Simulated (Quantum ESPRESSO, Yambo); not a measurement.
An input for Quantum ESPRESSO 7.5 (WO2 (2H monolayer)):

```
&control
  calculation = 'nscf'
  prefix = 'x'
  outdir = 'o'
  pseudo_dir = 'pseudo'
/
&system
  ibrav = 0
  nat = 3
  ntyp = 2
  ecutwfc = 72.0
  nbnd = 190
  force_symmorphic = .true.
  noncolin = .true.
  lspinorb = .true.
/
&electrons
  conv_thr = 1e-9
  electron_maxstep = 80
  diago_full_acc = .true.
  diago_thr_init = 5e-6
/
ATOMIC_SPECIES
  W 183.84 W.upf
  O 15.999 O.upf
CELL_PARAMETERS angstrom
  2.8338683982 -0.0000000000 0.0000000000
  -1.4169341991 2.4542020238 0.0000000000
  0.0000000000 0.0000000000 15.0000000000
ATOMIC_POSITIONS crystal
  W 0.3333333333 0.6666666667 0.5000000000
  O 0.6666666667 0.3333333333 0.5822991470
  O 0.6666666667 0.3333333333 0.4177008530
K_POINTS automatic
  9 9 1 0 0 0
```

```sh
OMP_NUM_THREADS=1 mpirun -n 4 pw.x -nk 4 -in pw.in > pw.out
```

Estimate wall time and host memory on 4 MPI ranks of Arm Neoverse V1, shared host.

It took 2 min; on shared hardware allow 60 s to 4 min. Peak host memory was 1.2 GiB.

[Paths, hosts, dates, memory and timing lines, banners, echoed tables and standing remarks are left out of the program output.]

[Logs are printed without paths, hosts, clocks, repeated set-up lines and the standing remarks that a program may print on its own settings, such as how far it seeks lower states.]

[Runs of the session that timed out or met a known fault of the program may be left out.]

[Hosts, paths, dates, database ids (printed as entryN), source tags and the programs' standing remarks are cut or masked in the printed files.]
